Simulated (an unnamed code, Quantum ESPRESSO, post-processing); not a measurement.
# Thickness dependence of 1T-TiTe2, part 6 of 9

What does each added layer of 1T-TiTe2 bring in screening, and what does it do to the gap?

Quantum ESPRESSO 7.5; plane-wave DFT, PBE, GBRV ultrasoft pseudopotentials; geometry by the unnamed code with PAW datasets.

So far. Step 12 (Self-consistent run, 2 layers: field 0.1 V/Å): By band count these two levels touch or overlap: there is no gap, and they are no band edges. Step 13 (Electrostatic potential, 2 layers): The slope in the vacuum is 0.100 eV/Å for an applied 0.10 V/Å, as it should be.

**14. Bands along a path, 2 layers: no field**

File n2.f0.bands.in:

```
&control
  prefix = 'n2.f0.bands'
  outdir = './out'
  pseudo_dir = './pseudo'
  calculation = 'bands'
  tefield = .true.
  dipfield = .true.
/
&system
  ibrav = 0
  nat = 6
  ntyp = 2
  ecutwfc = 40
  ecutrho = 200
  occupations = 'smearing'
  smearing = 'fd'
  degauss = 0.004
  edir = 3
  emaxpos = 0.97
  eopreg = 0.04
  eamp = 0.0
  nbnd = 28
/
&electrons
  conv_thr = 1e-07
  mixing_beta = 0.4
  electron_maxstep = 120
  mixing_mode = 'local-TF'
/
ATOMIC_SPECIES
  Te  127.6000  te_pbe_v1.uspp.F.UPF
  Ti  47.8670  ti_pbe_v1.4.uspp.F.UPF
CELL_PARAMETERS angstrom
  3.68397176479371 0.00000000000000 -0.00000000000000
  -1.84198588239685 3.19041313513594 0.00000000000000
  -0.00000000000000 0.00000000000000 27.65184330630000
ATOMIC_POSITIONS crystal
  Te  0.666666666667 0.333333333333 0.319631630400
  Ti  0.000000000000 0.000000000000 0.383527272001
  Te  0.333333333333 0.666666666667 0.446250763752
  Te  0.666666666667 0.333333333333 0.553749235482
  Ti  -0.000000000000 -0.000000000000 0.616472727720
  Te  0.333333333333 0.666666666667 0.680368370645
K_POINTS crystal_b
4
  0.0000000000 0.0000000000 0.0000000000 12
  0.5000000000 0.0000000000 0.0000000000 12
  0.3333333333 0.3333333333 0.0000000000 12
  0.0000000000 0.0000000000 0.0000000000 1
```

Launch:

```bash
> cp -r out/n2.f0.save out/n2.f0.bands.save
> cp out/n2.f0.xml out/n2.f0.bands.xml
> OMP_NUM_THREADS=1 mpirun -n 4 pw.x -nk 4 -in n2.f0.bands.in > n2.f0.bands.out
```

The program printed:

```text
[banner, memory and clock lines left out]
Program PWSCF v.7.5 starts

          URL

     Presently no symmetry can be used with electric field

     Atomic positions and unit cell read from directory:
     ./out/n2.f0.bands.save/

     G-vector sticks info

     bravais-lattice index     =            0
     lattice parameter (alat)  =       6.9617  a.u.
     unit-cell volume          =    2193.2286 (a.u.)^3
     number of atoms/cell      =            6
     number of atomic types    =            2
     number of electrons       =        48.00
     number of Kohn-Sham states=           28
     kinetic-energy cutoff     =      40.0000  Ry
     charge density cutoff     =     200.0000  Ry
     Exchange-correlation=  SLA  PW   PBX  PBC
                           (   1   4   3   4   0   0   0)

     celldm(1)=   6.961698  celldm(2)=   0.000000  celldm(3)=   0.000000
     celldm(4)=   0.000000  celldm(5)=   0.000000  celldm(6)=   0.000000

     crystal axes: (cart. coord. in units of alat)
               a(1) = (   1.000000   0.000000  -0.000000 )
               a(2) = (  -0.500000   0.866025   0.000000 )
               a(3) = (  -0.000000   0.000000   7.505987 )

     reciprocal axes: (cart. coord. in units 2 pi/alat)
               b(1) = (  1.000000  0.577350  0.000000 )
               b(2) = ( -0.000000  1.154701 -0.000000 )
               b(3) = (  0.000000  0.000000  0.133227 )

     PseudoPot. # 1 for Te read from file:
     ./pseudo/te_pbe_v1.uspp.F.UPF
     Pseudo is Ultrasoft + core correction, Zval =  6.0
     Generated by new atomic code, or converted to UPF format
     Using radial grid of  891 points,  5 beta functions with:
                l(1) =   0
                l(2) =   0
                l(3) =   1
                l(4) =   1
                l(5) =   2
     Q(r) pseudized with  6 coefficients,  rinner =    1.800   1.800   1.800
                                                       1.800   1.800

     PseudoPot. # 2 for Ti read from file:
     ./pseudo/ti_pbe_v1.4.uspp.F.UPF
     Pseudo is Ultrasoft + core correction, Zval = 12.0
     Generated by new atomic code, or converted to UPF format
     Using radial grid of  851 points,  6 beta functions with:
                l(1) =   0
                l(2) =   0
                l(3) =   1
                l(4) =   1
                l(5) =   2
                l(6) =   2
     Q(r) pseudized with  6 coefficients,  rinner =    1.000   1.000   1.000
                                                       1.000   1.000

     atomic species   valence    mass     pseudopotential
     Te                6.00   127.60000     Te( 1.00)
     Ti               12.00    47.86700     Ti( 1.00)

     No symmetry found

   Cartesian axes

     site n.     atom                  positions (alat units)
         1        Te     tau(   1) = (   0.5000000   0.2886751   2.3991508  )
         2        Ti     tau(   2) = (   0.0000000   0.0000000   2.8787506  )
         3        Te     tau(   3) = (  -0.0000000   0.5773503   3.3495523  )
         4        Te     tau(   4) = (   0.5000000   0.2886751   4.1564344  )
         5        Ti     tau(   5) = (   0.0000000   0.0000000   4.6272361  )
         6        Te     tau(   6) = (  -0.0000000   0.5773503   5.1068360  )

     number of k points=    37  Fermi-Dirac smearing, width (Ry)=  0.0040
                       cart. coord. in units 2pi/alat
        k(    1) = (   0.0000000   0.0000000   0.0000000), wk =   0.0540541
        k(    2) = (   0.0416667   0.0240563   0.0000000), wk =   0.0540541
        k(    3) = (   0.0833333   0.0481125   0.0000000), wk =   0.0540541
        k(    4) = (   0.1250000   0.0721688   0.0000000), wk =   0.0540541
        k(    5) = (   0.1666667   0.0962250   0.0000000), wk =   0.0540541
        k(    6) = (   0.2083333   0.1202813   0.0000000), wk =   0.0540541
        k(    7) = (   0.2500000   0.1443376   0.0000000), wk =   0.0540541
        k(    8) = (   0.2916667   0.1683938   0.0000000), wk =   0.0540541
        k(    9) = (   0.3333333   0.1924501   0.0000000), wk =   0.0540541
        k(   10) = (   0.3750000   0.2165064   0.0000000), wk =   0.0540541
        k(   11) = (   0.4166667   0.2405626   0.0000000), wk =   0.0540541
        k(   12) = (   0.4583333   0.2646189   0.0000000), wk =   0.0540541
        k(   13) = (   0.5000000   0.2886751   0.0000000), wk =   0.0540541
        k(   14) = (   0.4861111   0.3127314   0.0000000), wk =   0.0540541
        k(   15) = (   0.4722222   0.3367877   0.0000000), wk =   0.0540541
        k(   16) = (   0.4583333   0.3608439   0.0000000), wk =   0.0540541
        k(   17) = (   0.4444444   0.3849002   0.0000000), wk =   0.0540541
        k(   18) = (   0.4305556   0.4089564   0.0000000), wk =   0.0540541
        k(   19) = (   0.4166667   0.4330127   0.0000000), wk =   0.0540541
        k(   20) = (   0.4027778   0.4570690   0.0000000), wk =   0.0540541
        k(   21) = (   0.3888889   0.4811252   0.0000000), wk =   0.0540541
        k(   22) = (   0.3750000   0.5051815   0.0000000), wk =   0.0540541
        k(   23) = (   0.3611111   0.5292377   0.0000000), wk =   0.0540541
        k(   24) = (   0.3472222   0.5532940   0.0000000), wk =   0.0540541
        k(   25) = (   0.3333333   0.5773503   0.0000000), wk =   0.0540541
        k(   26) = (   0.3055556   0.5292377   0.0000000), wk =   0.0540541
        k(   27) = (   0.2777778   0.4811252   0.0000000), wk =   0.0540541
        k(   28) = (   0.2500000   0.4330127   0.0000000), wk =   0.0540541
        k(   29) = (   0.2222222   0.3849002   0.0000000), wk =   0.0540541
        k(   30) = (   0.1944444   0.3367877   0.0000000), wk =   0.0540541
        k(   31) = (   0.1666667   0.2886751   0.0000000), wk =   0.0540541
        k(   32) = (   0.1388889   0.2405626   0.0000000), wk =   0.0540541
        k(   33) = (   0.1111111   0.1924501   0.0000000), wk =   0.0540541
        k(   34) = (   0.0833333   0.1443376   0.0000000), wk =   0.0540541
        k(   35) = (   0.0555556   0.0962250   0.0000000), wk =   0.0540541
        k(   36) = (   0.0277778   0.0481125   0.0000000), wk =   0.0540541
        k(   37) = (   0.0000000   0.0000000   0.0000000), wk =   0.0540541

     Dense  grid:   104911 G-vectors     FFT dimensions: (  32,  32, 240)

     Smooth grid:    74653 G-vectors     FFT dimensions: (  30,  30, 216)

     The potential is recalculated from file :
     ./out/n2.f0.bands.save/charge-density

     negative rho (up, down):  5.720E-03 0.000E+00

     Adding external electric field

     Computed dipole along edir(3) :
        Dipole                0.0001 Ry au,          0.0002 Debye
        Dipole field          0.0000 Ry au,

[...]
-9.2849  -9.0055  -8.8951  -8.8822  -3.6904  -3.6272  -2.9589  -2.5674
    -1.2373  -0.9502  -0.6103  -0.3956  -0.1952   0.0731   0.7478   1.0327
     1.2348   1.4302   2.8439   2.8456

          k = 0.4861 0.3127 0.0000 (  9379 PWs)   bands (ev):

   -55.8763 -55.8750 -32.1881 -32.1868 -32.1467 -32.1455 -32.0968 -32.0955
    -9.2810  -9.0028  -8.8922  -8.8797  -3.6828  -3.6189  -2.9530  -2.5632
    -1.2360  -0.9472  -0.6123  -0.4176  -0.2059   0.0672   0.6369   0.8772
     1.3602   1.5181   2.8447   2.8463

          k = 0.4722 0.3368 0.0000 (  9387 PWs)   bands (ev):

   -55.8762 -55.8750 -32.1877 -32.1864 -32.1475 -32.1462 -32.0967 -32.0955
    -9.2694  -8.9948  -8.8836  -8.8724  -3.6600  -3.5938  -2.9354  -2.5509
    -1.2327  -0.9387  -0.6188  -0.4831  -0.2376   0.0485   0.3986   0.6274
     1.5246   1.6913   2.8476   2.8488

          k = 0.4583 0.3608 0.0000 (  9369 PWs)   bands (ev):

   -55.8762 -55.8749 -32.1870 -32.1858 -32.1488 -32.1475 -32.0966 -32.0953
    -9.2505  -8.9822  -8.8695  -8.8603  -3.6222  -3.5523  -2.9064  -2.5308
    -1.2292  -0.9275  -0.6320  -0.5910  -0.2891   0.0089   0.1312   0.3544
     1.6710   1.8687   2.8530   2.8542

          k = 0.4444 0.3849 0.0000 (  9379 PWs)   bands (ev):

   -55.8761 -55.8749 -32.1861 -32.1848 -32.1505 -32.1492 -32.0964 -32.0952
    -9.2247  -8.9660  -8.8506  -8.8437  -3.5697  -3.4945  -2.8666  -2.5037
    -1.2294  -0.9242  -0.7354  -0.6580  -0.3568  -0.1700  -0.0066   0.0796
     1.8007   2.0279   2.8603   2.8633

          k = 0.4306 0.4090 0.0000 (  9395 PWs)   bands (ev):

   -55.8761 -55.8748 -32.1849 -32.1837 -32.1526 -32.1513 -32.0963 -32.0950
    -9.1930  -8.9477  -8.8277  -8.8231  -3.5027  -3.4208  -2.8167  -2.4709
    -1.2416  -1.0052  -0.8481  -0.7113  -0.4348  -0.4113  -0.1676  -0.0626
     1.9185   2.1656   2.8636   2.8779

          k = 0.4167 0.4330 0.0000 (  9401 PWs)   bands (ev):

   -55.8760 -55.8748 -32.1835 -32.1823 -32.1550 -32.1538 -32.0961 -32.0949
    -9.1562  -8.9290  -8.8018  -8.7991  -3.4219  -3.3318  -2.7583  -2.4341
    -1.2853  -1.2238  -0.8924  -0.8076  -0.5972  -0.5232  -0.3384  -0.1199
     2.0293   2.2848   2.8576   2.8963

          k = 0.4028 0.4571 0.0000 (  9403 PWs)   bands (ev):

   -55.8759 -55.8747 -32.1819 -32.1807 -32.1577 -32.1565 -32.0959 -32.0947
    -9.1158  -8.9118  -8.7744  -8.7730  -3.3281  -3.2281  -2.6939  -2.3960
    -1.4776  -1.3940  -1.0030  -0.9196  -0.6779  -0.6245  -0.4093  -0.1782
     2.1367   2.3899   2.8385   2.9115

          k = 0.3889 0.4811 0.0000 (  9397 PWs)   bands (ev):

   -55.8759 -55.8746 -32.1801 -32.1789 -32.1605 -32.1593 -32.0957 -32.0945
    -9.0732  -8.8981  -8.7471  -8.7462  -3.2223  -3.1109  -2.6287  -2.3605
    -1.7292  -1.5782  -1.1684  -1.0045  -0.7088  -0.6858  -0.4268  -0.2348
     2.2429   2.4844   2.8073   2.9056

          k = 0.3750 0.5052 0.0000 (  9385 PWs)   bands (ev):

   -55.8758 -55.8746 -32.1782 -32.1769 -32.1634 -32.1622 -32.0956 -32.0943
    -9.0302  -8.8899  -8.7219  -8.7211  -3.1065  -2.9822  -2.5735  -2.3333
    -1.9542  -1.7973  -1.3353  -1.0718  -0.7565  -0.6773  -0.4232  -0.2867
     2.3489   2.5692   2.7683   2.8668

          k = 0.3611 0.5292 0.0000 (  9361 PWs)   bands (ev):

   -55.8758 -55.8745 -32.1761 -32.1748 -32.1663 -32.1650 -32.0954 -32.0942
    -8.9887  -8.8893  -8.7009  -8.7001  -2.9844  -2.8460  -2.5541  -2.3241
    -2.1217  -2.0069  -1.4786  -1.1308  -0.7675  -0.6733  -0.4106  -0.3306
     2.4542   2.6405   2.7268   2.8127

          k = 0.3472 0.5533 0.0000 (  9381 PWs)   bands (ev):

   -55.8757 -55.8745 -32.1739 -32.1726 -32.1690 -32.1678 -32.0953 -32.0941
    -8.9510  -8.8984  -8.6866  -8.6858  -2.8660  -2.7154  -2.5996  -2.3531
    -2.1989  -2.1587  -1.5776  -1.1724  -0.7514  -0.6841  -0.3952  -0.3631
     2.5564   2.6722   2.7027   2.7559

          k = 0.3333 0.5774 0.0000 (  9411 PWs)   bands (ev):

   -55.8757 -55.8745 -32.1718 -32.1713 -32.1705 -32.1700 -32.0953 -32.0941
    -8.9196  -8.9192  -8.6813  -8.6805  -2.7988  -2.6485  -2.6482  -2.3958
    -2.2105  -2.2098  -1.6129  -1.1871  -0.7161  -0.7160  -0.3818  -0.3814
     2.6367   2.6370   2.7132   2.7170

          k = 0.3056 0.5292 0.0000 (  9387 PWs)   bands (ev):

   -55.8758 -55.8745 -32.1755 -32.1743 -32.1667 -32.1654 -32.0955 -32.0942
    -9.0047  -8.8857  -8.7052  -8.7044  -2.9065  -2.8006  -2.5750  -2.3643
    -2.0998  -2.0305  -1.4959  -1.1335  -0.8480  -0.6028  -0.3792  -0.3722
     2.5586   2.5672   2.6881   2.8473

          k = 0.2778 0.4811 0.0000 (  9403 PWs)   bands (ev):

   -55.8760 -55.8747 -32.1777 -32.1765 -32.1618 -32.1605 -32.0959 -32.0947
    -9.1548  -8.9171  -8.7802  -8.7702  -2.9243  -2.8890  -2.5797  -2.3704
    -1.7961  -1.6580  -1.2465  -1.0544  -1.0028  -0.5010  -0.3416  -0.3318
     2.4768   2.4829   2.6436   2.8284

          k = 0.2500 0.4330 0.0000 (  9411 PWs)   bands (ev):

   -55.8763 -55.8750 -32.1778 -32.1765 -32.1569 -32.1557 -32.0968 -32.0956
    -9.3656  -9.0470  -8.9044  -8.8508  -2.8179  -2.8147  -2.5202  -2.3069
    -1.4356  -1.3127  -1.2617  -0.9363  -0.8461  -0.5528  -0.2368  -0.1394
     2.3918   2.3992   2.5858   2.8221

          k = 0.2222 0.3849 0.0000 (  9413 PWs)   bands (ev):

   -55.8767 -55.8754 -32.1756 -32.1743 -32.1523 -32.1511 -32.0980 -32.0968
    -9.6203  -9.2553  -9.0666  -8.9493  -2.6752  -2.6040  -2.2924  -2.1415
    -1.5952  -1.0233  -0.9644  -0.7575  -0.6320  -0.4864  -0.0902   0.1322
     2.2645   2.3130   2.5532   2.8335

          k = 0.1944 0.3368 0.0000 (  9399 PWs)   bands (ev):

   -55.8772 -55.8760 -32.1712 -32.1700 -32.1481 -32.1468 -32.0995 -32.0983
    -9.8958  -9.5025  -9.2515  -9.0721  -2.6120  -2.3081  -1.9582  -1.8605
    -1.6898  -1.0644  -0.6513  -0.4620  -0.3440  -0.2404   0.1019   0.4270
     2.1287   2.2182   2.5666   2.8273

          k = 0.1667 0.2887 0.0000 (  9369 PWs)   bands (ev):

   -55.8778 -55.8766 -32.1652 -32.1640 -32.1443 -32.1431 -32.1013 -32.1001
   -10.1700  -9.7594  -9.4429  -9.2103  -2.7138  -2.0507  -1.8206  -1.4810
    -1.2541  -1.1438  -0.3314  -0.1428  -0.0873   0.0365   0.3255   0.7201
     2.0198   2.1431   2.6343   2.8000

          k = 0.1389 0.2406 0.0000 (  9347 PWs)   bands (ev):

   -55.8785 -55.8772 -32.1582 -32.1569 -32.1411 -32.1398 -32.1031 -32.1019
   -10.4253 -10.0043  -9.6266  -9.3506  -2.9286  -1.9946  -1.6230  -1.2067
    -0.8008  -0.6370  -0.0952   0.1026   0.1069   0.3435   0.5904   0.9830
     1.9525   2.1131   2.7645   2.7884

          k = 0.1111 0.1925 0.0000 (  9323 PWs)   bands (ev):

   -55.8791 -55.8778 -32.1508 -32.1496 -32.1384 -32.1372 -32.1049 -32.1037
   -10.6485 -10.2216  -9.7907  -9.4811  -3.1553  -2.1125  -1.3791  -0.9220
    -0.2562  -0.0790   0.1598   0.2026   0.2854   0.6791   0.9117   1.1906
     1.9218   2.1266   2.8099   2.8360

          k = 0.0833 0.1443 0.0000 (  9313 PWs)   bands (ev):

   -55.8796 -55.8784 -32.1440 -32.1428 -32.1363 -32.1351 -32.1065 -32.1053
   -10.8302 -10.4002  -9.9264  -9.5919  -3.3510  -2.2623  -1.1349  -0.6023
     0.0390   0.0461   0.2129   0.6791   0.7853   0.9273   1.2604   1.3909
     1.9119   2.1557   2.7435   2.9368

          k = 0.0556 0.0962 0.0000 (  9275 PWs)   bands (ev):

   -55.8801 -55.8788 -32.1385 -32.1373 -32.1349 -32.1336 -32.1078 -32.1065
   -10.9641 -10.5326 -10.0274  -9.6757  -3.4984  -2.3869  -0.9195  -0.2974
     0.0569   0.0972   0.1744   0.9215   1.3261   1.3912   1.5948   1.6562
     1.9112   2.1884   2.7224   2.9063

          k = 0.0278 0.0481 0.0000 (  9269 PWs)   bands (ev):

   -55.8803 -55.8791 -32.1349 -32.1340 -32.1337 -32.1327 -32.1086 -32.1073
   -11.0459 -10.6138 -10.0896  -9.7279  -3.5895  -2.4668  -0.7628  -0.0518
     0.0553   0.0986   0.1217   0.8569   1.7878   1.8266   1.8642   1.8952
     1.9334   2.2820   2.7180   2.8148

          k = 0.0000 0.0000 0.0000 (  9207 PWs)   bands (ev):

   -55.8804 -55.8792 -32.1337 -32.1337 -32.1324 -32.1324 -32.1088 -32.1076
   -11.0735 -10.6411 -10.1105  -9.7455  -3.6203  -2.4941  -0.7030   0.0538
     0.0538   0.0955   0.0955   0.8072   1.8636   1.9856   1.9856   1.9945
     1.9945   2.5231   2.6518   2.6518

     XML data file, pseudopotentials, collected wavefunctions

```

Read from the output:

| Property | Result |
| --- | --- |
| dipole along the normal | 4.16e-5 e·Å |
| valence top, on the run's zero | 1.994 eV |
| conduction bottom, on the run's zero | 1.235 eV |

Band numbers count within the set of bands kept for display. Electronic bands along the path, in eV, zero at the Fermi level; # counts the bands kept:

| point | #9 | #10 | #11 | #12 | #13 | #14 | #15 | #16 |
| --- | --- | --- | --- | --- | --- | --- | --- | --- |
| Γ | 0.36 | 0.48 | 0.48 | 0.49 | 0.49 | 1.02 | 1.15 | 1.15 |
| halfway | -1.41 | -0.74 | -0.50 | -0.34 | 0.10 | 0.28 | 1.25 | 1.44 |
| M | -1.70 | -1.43 | -0.75 | -0.47 | -0.27 | -0.07 | 1.34 | 1.34 |
| halfway | -2.10 | -2.02 | -1.84 | -1.62 | 0.53 | 0.78 | 1.36 | 1.39 |
| K | -2.22 | -2.22 | -1.88 | -1.88 | 1.14 | 1.14 | 1.21 | 1.22 |
| halfway | -1.59 | -1.47 | -1.18 | -0.78 | 0.52 | 0.64 | 1.13 | 1.30 |
| Γ | 0.36 | 0.48 | 0.48 | 0.49 | 0.49 | 1.02 | 1.15 | 1.15 |

By band count these two levels touch or overlap: there is no gap, and they are no band edges.

**15. Polarisability from the dipole between 0 and 0.1 V/A, 2 layers**

Read from the output:

```
change of slope in the vacuum : 0.09998 eV/Å
polarisability a cell         : 11.80 Å³
sheet polarisability 4πα/A    : 12.61 Å
```

Table of change of the potential energy, second field less first by z:

| z (Å) | change of the potential energy, second field less first (eV) |
| --- | --- |
| 0 | -0.375 |
| 1 | -0.651 |
| 2 | -0.551 |
| 3 | -0.451 |
| 4 | -0.351 |
| 5 | -0.252 |
| 6 | -0.153 |
| 7 | -0.0649 |
| 8 | -0.0153 |
| 9 | -0.00472 |
| 10 | -0.00573 |
| 11 | -0.00297 |
| 12 | -0.00146 |
| 13 | -0.00149 |
| 14 | 5.0e-4 |
| 15 | 0.00142 |
| 16 | 0.00142 |
| 17 | 0.00407 |
| 18 | 0.00408 |
| 19 | 0.00640 |
| 20 | 0.0259 |
| 21 | 0.0942 |
| 22 | 0.188 |
| 23 | 0.288 |
| 24 | 0.388 |
| 25 | 0.488 |
| 26 | 0.588 |
| 27 | 0.446 |

(Part 6 of 9 ends here.)

[Logs are printed without paths, hosts, clocks, repeated set-up lines and the standing remarks that a program may print on its own settings, such as how far it seeks lower states.]

[Hosts, paths, dates, database ids (printed as entryN), source tags and the programs' standing remarks are cut or masked in the printed files.]

[Maps of the electrostatic potential energy from the unnamed code leave out the sawtooth potential of an applied field or a dipole correction, so their vacuum need not be flat; planar profiles and work functions include it.]
